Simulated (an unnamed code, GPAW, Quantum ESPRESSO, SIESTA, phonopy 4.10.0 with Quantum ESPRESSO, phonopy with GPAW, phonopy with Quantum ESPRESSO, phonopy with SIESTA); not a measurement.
**SrBe3 (Pm-3m): zone-centre modes from displaced atoms**

Is this structure of SrBe3 (Pm-3m) stable at the zone centre, and do the programs agree?

Method: DFT PBE, plane waves, GBRV ultrasoft pseudopotentials (first level), in Quantum ESPRESSO 7.5.

The structure was built from a prototype and need not be the compound's stable phase.

## Step 1: Starting point

Symmetry: Pm-3m, No. 221, cubic system. Conventional cell: a = 4.233 Å, b = 4.233 Å, c = 4.233 Å, α = 90.00°, β = 90.00°, γ = 90.00°. Nearest to Sr lie 12 Be at 2.99 Å. Nearest to Be lie 4 Sr at 2.99 Å and 8 Be at 2.99 Å. Farther neighbours are not listed.

## Step 2: A first look

A cheap run with smearing and empty bands tells whether the crystal has a gap, which sets the smearing width and the k meshes later on.

This step: DFT PBE, scalar-relativistic, plane waves, PAW; PAW set soft_1 (unnamed code).

File input.yaml:

```yaml
crystal:
  lattice:
    - [4.23284899, 0.0, 0.0]
    - [0.0, 4.23284899, 0.0]
    - [0.0, 0.0, 4.23284899]
  atoms:
    - { symbol: Sr, position: [0.0, 0.0, 0.0] }
    - { symbol: Be, position: [0.0, 0.5, 0.5] }
    - { symbol: Be, position: [0.5, 0.0, 0.5] }
    - { symbol: Be, position: [0.5, 0.5, 0.0] }
kpoints:
  mp_grid: { grid: [4, 4, 4] }
hamiltonian:
  xc: pbe
  pseudopotentials: { kind: paw, paw: { folder: soft_1 } }
scf:
  occupations: { method: gaussian, width: 0.1 }
output:
  forces: true
  stress: true
  eigenvalues: true
```

Run with:

```
dft run input.yaml --threads 4 --pin off --max-ram 9216MiB --backend cpu --events-out ev --progress --plain --runs-dir out
```

Numbers of over 12 decimals in the logs are rounded to 6 here.

Output:

```text
Engine: dft, aarch64-unknown-linux-gnu
Pseudopotentials: kind: paw
Pseudopotential: Sr, paw, valence charge 10, recommended cutoff 420 eV (normal), soft_1/Sr.paw
Pseudopotential: Be, paw, valence charge 2, recommended cutoff 420 eV (normal), soft_1/Be.paw
Functional definition: PBE
  parameter kappa = 0.804
  parameter beta = 0.066725
  exchange = pbe_x(kappa = kappa, mu = beta*pi^2/3)
  correlation = pbe_c(beta = beta)
Crystal: 4 atoms, lattice volume = 75.840 Å³
Basis set: ecut = 420 eV, 1503 PW (Γ), exchange–correlation on 60×60×60 points (8 copies of the dense FFT grid, shifted against one another)
Bands: 12, of which v1, the nominal top of the filled ones, is band 8 counted from 1 (7 counted from 0)
Symmetry: 48 space group operations
Space group: Pm-3m (ITA 221), of the structure as read, at distance tolerance 4.2e-5 Å
k-points: 10 of 64
Non-local potential: Sr, projectors of the file, l = 0: 3, l = 1: 2, l = 2: 2
[...]
E_smearing   = -0.019564  (= −TS)
  E_closure    = 0.000000  (closes the sum)
  Σ components = -3818.096164   (vs F -3818.096164, Δ=0.00e0)
--- Forces (eV/Å), atoms counted from 1 ---
  atom   1  Sr    -0.00000000    -0.00000000     0.00000000
  atom   2  Be     0.00000000    -0.00000000     0.00000000
  atom   3  Be     0.00000000    -0.00000000     0.00000000
  atom   4  Be     0.00000000     0.00000000     0.00000000
  max |Σ_I F_I| component: 3.53e-31 eV/Å
--- Stress (GPa, compression-positive) ---
       -0.219264       0.000000       0.000000
       -0.000000      -0.219264       0.000000
        0.000000       0.000000      -0.219264
  P = ⅓ Tr σ = -0.2193 GPa (-2.193 kbar)
--- Band table (eV; the first three rows and the last of 10) ---
  k-point 0: bands = [... 4 lower, -0.8811, 5.1118, 5.1118, 5.6845, 5.6845, 5.6845, 10.0125, 10.0125]
  k-point 1: bands = [... 4 lower, -0.3234, 3.2186, 5.3683, 5.6052, 5.6052, 7.3605, 8.5748, 8.5748]
  k-point 2: bands = [... 4 lower, 1.1009, 1.2079, 5.4685, 5.4685, 5.7478, 7.8568, 8.2880, 8.2880]
  k-point 9: bands = [... 4 lower, 3.3555, 3.3555, 3.3555, 3.4407, 5.1429, 5.1429, 5.1429, 11.0230]
[key lines of the parts left out:]
SCF converged after 7 iterations
Free energy (F): -3818.096164 eV
Fermi energy:    5.545973 eV
```

Run time: 1.1 s. Hardware: 4 threads of Arm Neoverse N1, shared host; peak memory 0.29 GiB.

Numbers from this step:

```
pressure          : -0.2193 GPa
volume per atom   : 18.96 Å³
gap on the k-mesh : 0 eV
```

No gap opens on this mesh, so smearing is kept; the start stands at -0.22 GPa.

## Step 3: The level's own cell, Quantum ESPRESSO PBE

A level has its own equilibrium cell, which is sought here; levels that aren't relaxed below take the first one's cell. Plane waves with GBRV ultrasoft potentials: the basis doesn't move with the atoms and converges with the cutoff.

This step: DFT PBE, plane waves, GBRV ultrasoft pseudopotentials (Quantum ESPRESSO 7.5).

File relax.py:

```python
import os
import numpy as np
from ase.io import read, write
from ase.calculators.espresso import Espresso, EspressoProfile
from ase.constraints import FixSymmetry
from ase.optimize import BFGS
from ase.filters import FrechetCellFilter

def calculator(label):
    return Espresso(profile=EspressoProfile(command='mpirun -n 4 pw.x -nk 4', pseudo_dir=os.path.abspath('pseudo')), directory=label,
                    pseudopotentials={'Sr': 'Sr.upf', 'Be': 'Be.upf'}, kpts=(10, 10, 10),
                    input_data=dict(ecutwfc=61.0, ecutrho=366.0, occupations='smearing', smearing='fd', degauss=0.00735, conv_thr=1e-10,
                                    mixing_beta=0.7, electron_maxstep=200, tprnfor=True, tstress=True, disk_io='none'))

atoms = read('POSCAR')
atoms.set_constraint(FixSymmetry(atoms, symprec=1e-3))
atoms.calc = calculator('relax')
opt = BFGS(FrechetCellFilter(atoms), trajectory='relax.traj')
if not opt.run(fmax=0.002, steps=80):
    raise RuntimeError('relaxation not converged')
print('cell', atoms.cell.cellpar().round(4), 'volume per atom', round(atoms.get_volume() / len(atoms), 4))
```

File POSCAR:

```
Sr Be
 1.0000000000000000
     4.2328489899999999    0.0000000000000000    0.0000000000000000
     0.0000000000000000    4.2328489899999999    0.0000000000000000
     0.0000000000000000    0.0000000000000000    4.2328489899999999
 Sr  Be 
   1   3
Direct
  0.0000000000000000  0.0000000000000000  0.0000000000000000
  0.0000000000000000  0.5000000000000000  0.5000000000000000
  0.5000000000000000  0.0000000000000000  0.5000000000000000
  0.5000000000000000  0.5000000000000000  0.0000000000000000
```

Run with:

```
python relax.py
```

Output:

```text
[clock times left out]
Step          Energy          fmax
BFGS:    0    -2102.983113        0.016364
BFGS:    1    -2102.983124        0.015491
BFGS:    2    -2102.983214        0.000156
cell [ 4.2282  4.2282  4.2282 90.     90.     90.    ] volume per atom 18.8978
```

The steps of the relaxation:

```csv
step,energy less that of the first step (eV),volume (Å³)
1,0.0000,75.84
2,0.0000,75.83
3,-0.0001,75.59
```

```csv
"conventional cell, symmetrised",before,after,change
a (Å),4.233,4.228,-0.1 %
b (Å),4.233,4.228,-0.1 %
c (Å),4.233,4.228,-0.1 %
volume (Å³/atom),18.96,18.90,-0.3 %
```

The relaxed structure:

```
CELL_PARAMETERS angstrom
4.22822 0.00000 0.00000
0.00000 4.22822 0.00000
0.00000 0.00000 4.22822
ATOMIC_POSITIONS crystal
Sr 0.00000 0.00000 0.00000
Be 0.00000 0.50000 0.50000
Be 0.50000 0.00000 0.50000
Be 0.50000 0.50000 0.00000
```

Numbers from this step:

| Property | Result |
| --- | --- |
| volume per atom | 18.90 Å³ |

The cutoff is raised for this step, since the stress converges more slowly than the forces and a low one would shrink the cell.

## Step 4: Displaced cells, Quantum ESPRESSO PBE (own cell)

At the zone centre all cells move alike, so single atoms of the unit cell are moved, by 0.02 Å along the few directions that symmetry leaves unlike.

File forces.py:

```python
import os
import numpy as np
from ase.io import read, write
from ase.calculators.espresso import Espresso, EspressoProfile
from glob import glob

def calculator(label):
    return Espresso(profile=EspressoProfile(command='mpirun -n 4 pw.x -nk 4', pseudo_dir=os.path.abspath('pseudo')), directory=label,
                    pseudopotentials={'Sr': 'Sr.upf', 'Be': 'Be.upf'}, kpts=(10, 10, 10),
                    input_data=dict(ecutwfc=45.0, ecutrho=270.0, occupations='smearing', smearing='fd', degauss=0.00735, conv_thr=1e-10,
                                    mixing_beta=0.7, electron_maxstep=200, tprnfor=True, tstress=False, disk_io='none'))

forces = []
for name in sorted(glob('POSCAR-*')):
    atoms = read(name, format='vasp')
    atoms.calc = calculator(name.replace('POSCAR', 'disp'))
    forces.append(atoms.get_forces())
    print(name, 'energy', round(atoms.get_potential_energy(), 6), 'eV  largest force', round(float(abs(forces[-1]).max()), 5), 'eV/A', flush=True)
np.save('forces.npy', np.array(forces))
```

File POSCAR:

```
Sr Be
 1.0000000000000000
     4.2282153000000013    0.0000000000000000    0.0000000000000000
     0.0000000000000000    4.2282153000000013    0.0000000000000000
     0.0000000000000000    0.0000000000000000    4.2282153000000013
 Sr  Be 
   1   3
Direct
  0.0000000000000000  0.0000000000000000  0.0000000000000000
  0.0000000000000000  0.5000000000000000  0.5000000000000000
  0.5000000000000000  0.0000000000000000  0.5000000000000000
  0.5000000000000000  0.5000000000000000  0.0000000000000000
```

File displace.py:

```python
import phonopy
from phonopy.interface.calculator import read_crystal_structure, write_supercells_with_displacements

cell, info = read_crystal_structure('POSCAR', interface_mode='vasp')
ph = phonopy.Phonopy(cell, supercell_matrix=[1, 1, 1], primitive_matrix='P')
ph.generate_displacements(distance=0.02)
write_supercells_with_displacements('vasp', ph.supercell, ph.supercells_with_displacements)
ph.save('phonopy_disp.yaml')
print(len(ph.supercells_with_displacements), 'displaced supercells of', len(ph.supercell), 'atoms')
```

Run with:

```
python displace.py
python forces.py
```

Output:

```text
POSCAR-001 energy -2102.980886 eV  largest force 0.13508 eV/A
POSCAR-002 energy -2102.982246 eV  largest force 0.0465 eV/A
```

The largest force components lie between 0.046 and 0.14 eV/Å. The forces are taken at 45 Ry, well under the cutoff of the relaxation, so they carry a larger basis error.

## Step 5: Force constants by phonopy, Quantum ESPRESSO PBE (own cell)

Forces over shifts give the constants, symmetry fills in the rest, and the drift of the forces is removed so that the acoustic modes vanish at Γ.

File phonons.py:

```python
import numpy as np
import phonopy

ph = phonopy.load('phonopy_disp.yaml', produce_fc=False, is_nac=False)
f = np.load('forces.npy')
ph.forces = f - f.mean(axis=1, keepdims=True)
ph.produce_force_constants()
ph.symmetrize_force_constants()
ph.run_qpoints([[0, 0, 0]])
print('THz', np.round(ph.qpoints.frequencies[0], 3))
ph.set_irreps([0, 0, 0], degeneracy_tolerance=0.05)
ph.show_irreps()
```

Run with:

```
python phonons.py
```

Output:

```text
THz [-9.288 -9.288 -9.288 -0.     0.     0.     8.55   8.55   8.55   9.613
  9.613  9.613]

-------------------------------
  Irreducible representations
-------------------------------
q-point: [0. 0. 0.]
Point group: m-3m
Point group at q-point: m-3m

Original rotation matrices:

     1         2         3         4         5         6
 --------  --------  --------  --------  --------  --------
  1  0  0  -1  0  0   0 -1  0   0  1  0  -1  0  0   1  0  0
  0  1  0   0 -1  0   1  0  0  -1  0  0   0 -1  0   0  1  0
  0  0  1   0  0 -1   0  0  1   0  0 -1   0  0  1   0  0 -1

     7         8         9        10        11        12
 --------  --------  --------  --------  --------  --------
  0  1  0   0 -1  0   1  0  0  -1  0  0   0 -1  0   0  1  0
 -1  0  0   1  0  0   0 -1  0   0  1  0  -1  0  0   1  0  0
  0  0  1   0  0 -1   0  0 -1   0  0  1   0  0 -1   0  0  1

    13        14        15        16        17        18
 --------  --------  --------  --------  --------  --------
 -1  0  0   1  0  0   0  1  0   0 -1  0   0  0  1   0  0 -1
  0  1  0   0 -1  0   1  0  0  -1  0  0   1  0  0  -1  0  0
  0  0 -1   0  0  1   0  0 -1   0  0  1   0  1  0   0 -1  0

    19        20        21        22        23        24
 --------  --------  --------  --------  --------  --------
  0  0  1   0  0 -1   0  0  1   0  0 -1   0  0  1   0  0 -1
  0 -1  0   0  1  0  -1  0  0   1  0  0   0  1  0   0 -1  0
  1  0  0  -1  0  0   0 -1  0   0  1  0  -1  0  0   1  0  0

    25        26        27        28        29        30
 --------  --------  --------  --------  --------  --------
  0  0 -1   0  0  1   0  0 -1   0  0  1   0  0 -1   0  0  1
  1  0  0  -1  0  0   0 -1  0   0  1  0  -1  0  0   1  0  0
  0 -1  0   0  1  0  -1  0  0   1  0  0   0  1  0   0 -1  0

    31        32        33        34        35        36
 --------  --------  --------  --------  --------  --------
  0  0 -1   0  0  1   0  1  0   0 -1  0   1  0  0  -1  0  0
[...]
37        38        39        40        41        42
 --------  --------  --------  --------  --------  --------
[...]
43        44        45        46        47        48
 --------  --------  --------  --------  --------  --------
[...]
Transformation matrix:

 1.000  0.000  0.000
 0.000  1.000  0.000
 0.000  0.000  1.000

Rotation matrices after transformation matrix:

     E         i        C4        S4       C4^2       sgh
 --------  --------  --------  --------  --------  --------
[...]
C4        S4       C4^2       sgh       C2        sgd
 --------  --------  --------  --------  --------  --------
[...]
C4^2       sgh       C2        sgd       C3        S6
 --------  --------  --------  --------  --------  --------
[...]
C2        sgd       C3        S6        C4        S4
 --------  --------  --------  --------  --------  --------
[...]
C3        S6        C2        sgd       C3        S6
 --------  --------  --------  --------  --------  --------
[...]
C4        S4        C3        S6        C4        S4
 --------  --------  --------  --------  --------  --------
[...]
0  1  0   0 -1  0   0  0  1   0  0 -1   0  0  1   0  0 -1
  1  0  0  -1  0  0   1  0  0  -1  0  0   0 -1  0   0  1  0

    C3        S6        C2        sgd       C3        S6
 --------  --------  --------  --------  --------  --------
  0 -1  0   0  1  0  -1  0  0   1  0  0   0 -1  0   0  1  0
  0  0  1   0  0 -1   0  0  1   0  0 -1   0  0 -1   0  0  1
 -1  0  0   1  0  0   0  1  0   0 -1  0   1  0  0  -1  0  0

    C2        sgd       C3        S6        C4        S4
 --------  --------  --------  --------  --------  --------
 -1  0  0   1  0  0   0  1  0   0 -1  0   1  0  0  -1  0  0
  0  0 -1   0  0  1   0  0 -1   0  0  1   0  0 -1   0  0  1
  0 -1  0   0  1  0  -1  0  0   1  0  0   0  1  0   0 -1  0

Character table:

  1 (  -9.288): T1u
    ( 3,   0.0) ( 3, 180.0) ( 1,   0.0) ( 1, 180.0) ( 1, 180.0) ( 1,   0.0)
    ( 1,   0.0) ( 1, 180.0) ( 1, 180.0) ( 1,   0.0) ( 1, 180.0) ( 1,   0.0)
    ( 1, 180.0) ( 1,   0.0) ( 1, 180.0) ( 1,   0.0) ( 0,   0.0) ( 0,   0.0)
    ( 1, 180.0) ( 1,   0.0) ( 0,   0.0) ( 0,   0.0) ( 1,   0.0) ( 1, 180.0)
    ( 0,   0.0) ( 0,   0.0) ( 1, 180.0) ( 1,   0.0) ( 0,   0.0) ( 0,   0.0)
    ( 1,   0.0) ( 1, 180.0) ( 0,   0.0) ( 0,   0.0) ( 1,   0.0) ( 1, 180.0)
    ( 0,   0.0) ( 0,   0.0) ( 1, 180.0) ( 1,   0.0) ( 0,   0.0) ( 0,   0.0)
    ( 1, 180.0) ( 1,   0.0) ( 0,   0.0) ( 0,   0.0) ( 1,   0.0) ( 1, 180.0)

  4 (  -0.000): T1u
    ( 3,   0.0) ( 3, 180.0) ( 1,   0.0) ( 1, 180.0) ( 1, 180.0) ( 1,   0.0)
    ( 1,   0.0) ( 1, 180.0) ( 1, 180.0) ( 1,   0.0) ( 1, 180.0) ( 1,   0.0)
    ( 1, 180.0) ( 1,   0.0) ( 1, 180.0) ( 1,   0.0) ( 0,   0.0) ( 0,   0.0)
    ( 1, 180.0) ( 1,   0.0) ( 0,   0.0) ( 0,   0.0) ( 1,   0.0) ( 1, 180.0)
    ( 0,   0.0) ( 0,   0.0) ( 1, 180.0) ( 1,   0.0) ( 0,   0.0) ( 0,   0.0)
    ( 1,   0.0) ( 1, 180.0) ( 0,   0.0) ( 0,   0.0) ( 1,   0.0) ( 1, 180.0)
    ( 0,   0.0) ( 0,   0.0) ( 1, 180.0) ( 1,   0.0) ( 0,   0.0) ( 0,   0.0)
    ( 1, 180.0) ( 1,   0.0) ( 0,   0.0) ( 0,   0.0) ( 1,   0.0) ( 1, 180.0)

  7 (   8.550): T2u
[...]
10 (   9.613): T1u
    ( 3,   0.0) ( 3, 180.0) ( 1,   0.0) ( 1, 180.0) ( 1, 180.0) ( 1,   0.0)
    ( 1,   0.0) ( 1, 180.0) ( 1, 180.0) ( 1,   0.0) ( 1, 180.0) ( 1,   0.0)
    ( 1, 180.0) ( 1,   0.0) ( 1, 180.0) ( 1,   0.0) ( 0,   0.0) ( 0,   0.0)
    ( 1, 180.0) ( 1,   0.0) ( 0,   0.0) ( 0,   0.0) ( 1,   0.0) ( 1, 180.0)
    ( 0,   0.0) ( 0,   0.0) ( 1, 180.0) ( 1,   0.0) ( 0,   0.0) ( 0,   0.0)
    ( 1,   0.0) ( 1, 180.0) ( 0,   0.0) ( 0,   0.0) ( 1,   0.0) ( 1, 180.0)
    ( 0,   0.0) ( 0,   0.0) ( 1, 180.0) ( 1,   0.0) ( 0,   0.0) ( 0,   0.0)
    ( 1, 180.0) ( 1,   0.0) ( 0,   0.0) ( 0,   0.0) ( 1,   0.0) ( 1, 180.0)
```

Numbers from this step:

```
highest optical zone-centre mode (no LO-TO term) : 320.6 cm⁻¹
lowest optical zone-centre mode                  : -309.8 cm⁻¹
```

No LO-TO term; unit eigenvectors of the mass-weighted matrix. The modes at Γ (shares of kinetic energy by element, %) (negative means imaginary):

```csv
mode,frequency (cm⁻¹),symmetry,Sr %,Be %
1,-309.8,T1u,2,98
2,-309.8,T1u,2,98
3,-309.8,T1u,2,98
4,0.0,T1u,76,24
5,0.0,T1u,76,24
6,0.0,T1u,76,24
7,285.2,T2u,0,100
8,285.2,T2u,0,100
9,285.2,T2u,0,100
10,320.6,T1u,22,78
11,320.6,T1u,22,78
12,320.6,T1u,22,78
```

Displacements in mode 2 (-309.8 cm⁻¹), the largest set to 1:
```
Sr1  0.00 -0.04  0.02
Be2  0.00 -0.28  0.15
Be3  0.00  1.00  0.15
Be4  0.00 -0.28 -0.55
```

Displacements in mode 10 (320.6 cm⁻¹), the largest set to 1:
```
Sr1  0.00  0.07 -0.25
Be2  0.00 -0.29  1.00
Be3  0.00 -0.13  1.00
Be4  0.00 -0.29  0.45
```

The lowest optical mode at Γ is imaginary, 310i cm⁻¹.

## Step 6: The level's own cell, GPAW PBE

A level has its own equilibrium cell, which is sought here; levels that aren't relaxed below take the first one's cell. Plane waves don't move with the atoms and converge with the cutoff; the PAW setups add fixed atomic parts.

This step: DFT PBE, scalar-relativistic, plane waves, GPAW PAW setups (GPAW 26.7.0).

File relax.py:

```python
import os
import numpy as np
from ase.io import read, write
from gpaw import GPAW, PW, FermiDirac
from ase.constraints import FixSymmetry
from ase.optimize import BFGS
from ase.filters import FrechetCellFilter

def calculator(label):
    return GPAW(mode=PW(850), xc='PBE', kpts={'size': (10, 10, 10), 'gamma': True}, occupations=FermiDirac(0.1),
                convergence={'forces': 1e-4, 'density': 1e-7}, maxiter=200, txt=label + '.txt')

atoms = read('POSCAR')
atoms.set_constraint(FixSymmetry(atoms, symprec=1e-3))
atoms.calc = calculator('relax')
opt = BFGS(FrechetCellFilter(atoms), trajectory='relax.traj')
if not opt.run(fmax=0.002, steps=80):
    raise RuntimeError('relaxation not converged')
print('cell', atoms.cell.cellpar().round(4), 'volume per atom', round(atoms.get_volume() / len(atoms), 4))
```

POSCAR is that of step 4.

Run with:

```
mpirun -n 4 gpaw python relax.py
```

Output:

```text
[clock times left out]
Step          Energy          fmax
BFGS:    0       -8.478014        0.032713
BFGS:    1       -8.478059        0.030912
BFGS:    2       -8.478436        0.000142
cell [ 4.2372  4.2372  4.2372 90.     90.     90.    ] volume per atom 19.0185
cell [ 4.2372  4.2372  4.2372 90.     90.     90.    ] volume per atom 19.0185
cell [ 4.2372  4.2372  4.2372 90.     90.     90.    ] volume per atom 19.0185
cell [ 4.2372  4.2372  4.2372 90.     90.     90.    ] volume per atom 19.0185
```

Relaxation path:

```csv
step,energy less that of the first step (eV),volume (Å³)
1,0.0000,75.59
2,0.0000,75.62
3,-0.0004,76.07
```

```csv
"conventional cell, symmetrised",before,after,change
a (Å),4.228,4.237,+0.2 %
b (Å),4.228,4.237,+0.2 %
c (Å),4.228,4.237,+0.2 %
volume (Å³/atom),18.90,19.02,+0.6 %
```

Final coordinates:

```
Sr Be
1.0
     4.23720    0.00000    0.00000
     0.00000    4.23720    0.00000
     0.00000    0.00000    4.23720
Sr Be
1 3
Direct
  0.00000 0.00000 0.00000
  0.00000 0.50000 0.50000
  0.50000 0.00000 0.50000
  0.50000 0.50000 0.00000
```

Worked out from the results:

```yaml
volume_per_atom: 19.02 Å³
```

Its volume is 0.6 % above that of the first level. The cutoff is raised for this step, since the stress converges more slowly than the forces and a low one would shrink the cell.

## Step 7: Forces on displaced atoms, GPAW PBE (own cell)

File forces.py:

```python
import os
import numpy as np
from ase.io import read, write
from gpaw import GPAW, PW, FermiDirac
from glob import glob
from ase.parallel import parprint, world

def calculator(label):
    return GPAW(mode=PW(650), xc='PBE', kpts={'size': (10, 10, 10), 'gamma': True}, occupations=FermiDirac(0.1),
                convergence={'forces': 1e-4, 'density': 1e-7}, maxiter=200, txt=label + '.txt')

forces = []
for name in sorted(glob('POSCAR-*')):
    atoms = read(name, format='vasp')
    atoms.calc = calculator(name.replace('POSCAR', 'disp'))
    forces.append(atoms.get_forces())
    parprint(name, 'energy', round(atoms.get_potential_energy(), 6), 'eV  largest force', round(float(abs(forces[-1]).max()), 5), 'eV/A', flush=True)
if world.rank == 0:
    np.save('forces.npy', np.array(forces))
```

File POSCAR:

```
Sr Be
 1.0000000000000000
     4.2371994999999982    0.0000000000000000    0.0000000000000000
     0.0000000000000000    4.2371994999999982    0.0000000000000000
     0.0000000000000000    0.0000000000000000    4.2371994999999982
 Sr  Be 
   1   3
Direct
  0.0000000000000000  0.0000000000000000  0.0000000000000000
  0.0000000000000000  0.5000000000000000  0.5000000000000000
  0.5000000000000000  0.0000000000000000  0.5000000000000000
  0.5000000000000000  0.5000000000000000  0.0000000000000000
```

displace.py is that of step 4.

Run with:

```
python displace.py
mpirun -n 4 gpaw python forces.py
```

Output:

```text
POSCAR-001 energy -8.422924 eV  largest force 0.1346 eV/A
POSCAR-002 energy -8.424283 eV  largest force 0.04665 eV/A
```

Worked out from the results:

| Property | Result |
| --- | --- |
| net force left over, by displaced cell | 1.00e-5, 0 eV/Å |

The largest force components lie between 0.047 and 0.13 eV/Å. The forces are taken at 650 eV, well under the cutoff of the relaxation, so they carry a larger basis error.

(Part 1 of 2 ends here.)

[Host names and launcher messages were left out of these logs when they were recorded.]

[Logs are printed without paths, hosts, clocks, repeated set-up lines and the standing remarks that a program may print on its own settings, such as how far it seeks lower states.]

[Hosts, paths, dates, database ids (printed as entryN), source tags and the programs' standing remarks are cut or masked in the printed files.]
